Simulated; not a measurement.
# LiCuB2O4 (built on the sites of a database entry of LiBO2): relaxing the cell for a phonon run, part 2 of 2

Wanted: the relaxed cell of LiCuB2O4 (built on the sites of a database entry of LiBO2).

DFT LDA, scalar-relativistic, plane waves, PAW.

So far. Step 2 (Probe on a coarse mesh): The coarse mesh shows a gap of 2.56 eV and a pressure of -0.8 GPa. The relaxed cell has a = 4.181, c = 6.743 Å (conventional setting).

The structure was built from a prototype and need not be the compound's stable phase.

## Step 4: Bringing the structure to rest (continued)

Electrostatic potential energy in the ac plane of the conventional cell at fractional y = 0.000, with atoms of Cu and Li and B within 0.2 Å of it. With pseudopotentials it is smooth inside the atoms' cores, unlike the true potential.

Values in eV, 22 rows by 14 columns, each cell a mean:
```
-44 -33  -5   6  10  12  13  13  13  12   9   3 -17 -42
-21  -9   0  -3   1   9  11  11  10   6  -3  -1  -2 -16
  4   6   1  -9  -7   4   4   3   5   0 -10  -5   5   5
 11  11   8   0  -1  -3 -18 -22 -10   0  -2   3  10  11
 13  13  12   9   4 -17 -42 -44 -34  -5   7  11  12  13
 13  13  13  10   3 -22 -45 -45 -38  -8   7  12  13  13
 12  13  12  11   6  -9 -31 -37 -22   0   9  12  13  13
 10  11  11  11   9   5  -3  -5   1   7  10  12  11  10
  1   5  10  11  11  10   9   9  10  11  11  11   8   3
-15  -7   5  11  12  13  13  13  13  13  12   9   0 -12
-28 -16   1  10  13  13  14  14  13  13  12   8  -7 -22
-22 -12   3  11  13  13  13  13  13  13  12   8  -4 -18
 -6   0   8  11  12  12  11  10  11  12  12  10   5  -4
  8   9  11  11  10   5  -3  -5   0   8  11  11  10   8
 12  12  12  11   5 -13 -29 -32 -23  -4   9  12  12  12
 13  13  13  10  -4 -29 -41 -41 -38 -17   5  12  13  13
 13  13  13  10  -6 -32 -41 -41 -40 -21   4  12  13  13
 12  12  12  10   1 -22 -37 -39 -32 -11   7  12  12  12
  8   9  11  11   8  -2 -14 -18  -9   4  10  11  10   9
 -7   0   7  10  11  10   7   6   8  11  11   9   4  -4
-38 -23   0   9  12  12  12  12  12  12  11   6 -10 -33
-45 -39  -8   7  11  13  13  13  13  12  10   3 -22 -45
```
Columns run along a (4.2 Å; values clipped at the 3rd and 97th percentile), rows up along c (6.7 Å), edges of the conventional cell, whose origin can differ from the input's. Atoms in or near the plane, at fractional coordinates: Cu at (0.50, 0.25), Li at (0.00, 0.50), B at (0.50, 0.75), B at (0.00, 0.00).

ELF in the ac plane of the conventional cell at fractional y = 0.000, with atoms of Cu and Li and B within 0.2 Å of it. It is the smooth field of the valence electrons, not physical close to the nuclei.

Values, 22 rows by 14 columns, each cell a mean:
```
0.07 0.40 0.62 0.60 0.52 0.35 0.13 0.08 0.23 0.44 0.56 0.63 0.57 0.20
0.27 0.61 0.77 0.75 0.70 0.56 0.26 0.16 0.41 0.64 0.73 0.77 0.74 0.44
0.26 0.55 0.74 0.77 0.76 0.69 0.41 0.29 0.56 0.74 0.76 0.76 0.68 0.40
0.14 0.39 0.64 0.73 0.78 0.74 0.44 0.28 0.61 0.78 0.75 0.68 0.54 0.25
0.06 0.20 0.41 0.54 0.62 0.55 0.21 0.09 0.38 0.61 0.58 0.49 0.34 0.12
0.03 0.07 0.14 0.22 0.30 0.27 0.07 0.03 0.16 0.32 0.27 0.20 0.13 0.05
0.02 0.03 0.06 0.12 0.23 0.31 0.21 0.17 0.27 0.29 0.19 0.10 0.05 0.03
0.01 0.03 0.09 0.20 0.32 0.38 0.31 0.28 0.35 0.37 0.28 0.16 0.05 0.02
0.15 0.06 0.10 0.27 0.37 0.33 0.22 0.19 0.27 0.36 0.34 0.18 0.06 0.11
0.73 0.34 0.07 0.19 0.28 0.22 0.12 0.09 0.16 0.26 0.26 0.11 0.15 0.57
0.98 0.68 0.11 0.07 0.13 0.11 0.07 0.05 0.07 0.11 0.10 0.05 0.31 0.92
0.92 0.56 0.09 0.05 0.06 0.06 0.06 0.06 0.06 0.06 0.05 0.03 0.22 0.81
0.38 0.17 0.05 0.08 0.10 0.11 0.12 0.12 0.11 0.10 0.09 0.05 0.05 0.26
0.03 0.03 0.07 0.12 0.14 0.16 0.19 0.20 0.18 0.15 0.14 0.10 0.04 0.03
0.02 0.04 0.09 0.13 0.16 0.22 0.33 0.36 0.26 0.18 0.15 0.12 0.06 0.02
0.03 0.05 0.08 0.12 0.17 0.30 0.60 0.70 0.44 0.22 0.14 0.11 0.07 0.04
0.05 0.07 0.10 0.11 0.16 0.33 0.70 0.82 0.52 0.23 0.13 0.12 0.10 0.06
0.09 0.15 0.18 0.14 0.13 0.23 0.42 0.51 0.34 0.18 0.13 0.17 0.18 0.12
0.20 0.25 0.27 0.19 0.12 0.16 0.22 0.25 0.20 0.13 0.14 0.24 0.28 0.23
0.28 0.33 0.31 0.20 0.11 0.11 0.14 0.15 0.13 0.10 0.14 0.25 0.34 0.31
0.15 0.26 0.28 0.17 0.09 0.07 0.08 0.08 0.07 0.07 0.11 0.21 0.27 0.20
0.02 0.17 0.34 0.29 0.20 0.12 0.06 0.05 0.08 0.15 0.22 0.30 0.25 0.05
```
Columns run along a (4.2 Å), rows up along c (6.7 Å), edges of the conventional cell, whose origin can differ from the input's. Atoms in or near the plane, at fractional coordinates: Cu at (0.50, 0.25), Li at (0.00, 0.50), B at (0.50, 0.75), B at (0.00, 0.00).

In this step the volume went from 7.36 to 7.37 Å³/atom.

## Step 5: Tight relaxation

Phonons need a cell at rest on their own settings, so the relaxation is repeated with tight tolerances on forces and stress on the k mesh and occupations of the first response run.

File input.yaml:

```yaml
crystal:
  lattice:
    - [-2.090389159, 2.090389159, 3.371268605]
    - [2.090389159, -2.090389159, 3.371268605]
    - [2.090389159, 2.090389159, -3.371268605]
  atoms:
    - { symbol: Cu, position: [0.25, 0.75, 0.5] }
    - { symbol: Li, position: [0.5, 0.5, 0.0] }
    - { symbol: B, position: [0.75, 0.25, 0.5] }
    - { symbol: B, position: [0.0, 0.0, 0.0] }
    - { symbol: O, position: [0.7285770421, 0.6234536522, 0.5984630029] }
    - { symbol: O, position: [0.3765463478, 0.9750093507, 0.1051233899] }
    - { symbol: O, position: [0.8698859607, 0.2714229579, 0.8948766101] }
    - { symbol: O, position: [0.0249906493, 0.1301140393, 0.4015369971] }
kpoints:
  mp_grid: { grid: [8, 8, 8] }
hamiltonian:
  xc: lda
scf:
  occupations: { method: fixed }
output:
  forces: true
  stress: true
  eigenvalues: true
relax:
  adjacent_minimum: "off"
  f_tol: 0.001
  max_steps: 60
  cell: { stress_tol: 0.01 }
```

Run with:

```console
> dft run input.yaml --threads 8 --pin off --max-ram 14336MiB --backend cpu --events-out ev --progress --plain --runs-dir out
```

Numbers of over 12 decimals in the logs are rounded to 6 here.

The program printed:

```text
[...]
Crystal: 8 atoms, lattice volume = 58.926 Å³
Basis set: ecut = 420 eV, 1175 PW (Γ)
Bands: 34, of which v1, the nominal top of the filled ones, is band 26 counted from 1 (25 counted from 0)
Symmetry: 4 space group operations
[...]
k-points: 78 of 512 (time reversal used)
[...]
atoms:
    - { symbol: Cu, position: [0.25, 0.75, 0.5] }
    - { symbol: Li, position: [0.5, 0.5, 0] }
    - { symbol: B, position: [0.75, 0.25, 0.5] }
    - { symbol: B, position: [1.0408340855860843e-17, 3.577867169202162e-18, 0.0] }
    - { symbol: O, position: [0.728584, 0.623455, 0.598474] }
    - { symbol: O, position: [0.376545, 0.975019, 0.105129] }
    - { symbol: O, position: [0.869889, 0.271416, 0.894871] }
    - { symbol: O, position: [0.024981, 0.130111, 0.401526] }
[key lines of the parts left out:]
SCF converged after 5 iterations
Free energy (F): -9284.107859 eV
Fermi energy:    11.027783 eV
P = ⅓ Tr σ = 0.0048 GPa (0.048 kbar)
```

Run time: 2.4 s. Hardware: 8 threads of AMD EPYC 9R45, shared host; peak memory 0.57 GiB.

Little changed from the start: no atom moved by 0.005 Å and no cell edge by 0.1 %.

Numbers from this step:

| Quantity | Value |
| --- | --- |
| pressure | 0.004843 GPa |

The largest force component left is 0.91 meV/Å and the pressure is 0.005 GPa, within the tolerances set. The cell now holds 7.37 Å³/atom.

## Step 6: Outcome

```json
{
 "space group after relaxation (within 0.01 Å)": "I-4",
 "lattice constant a": "4.181 Å",
 "lattice constant b": "4.181 Å",
 "lattice constant c": "6.743 Å",
 "volume per atom": "7.37 Å³",
 "gap on the k-mesh": "2.50 eV"
}
```

The largest force component left is 0.91 meV/Å and the pressure is 0.005 GPa, within the tolerances set. The cell now holds 7.37 Å³/atom. The relaxation keeps the symmetry of its start, so it says nothing on stability against lower symmetry. The starting cell was built on a prototype and not taken from a measurement, so the phase need not exist.

[Logs are printed without paths, hosts, clocks, repeated set-up lines and the standing remarks that a program may print on its own settings, such as how far it seeks lower states.]

[Hosts, paths, dates, database ids (printed as entryN), source tags and the programs' standing remarks are cut or masked in the printed files.]
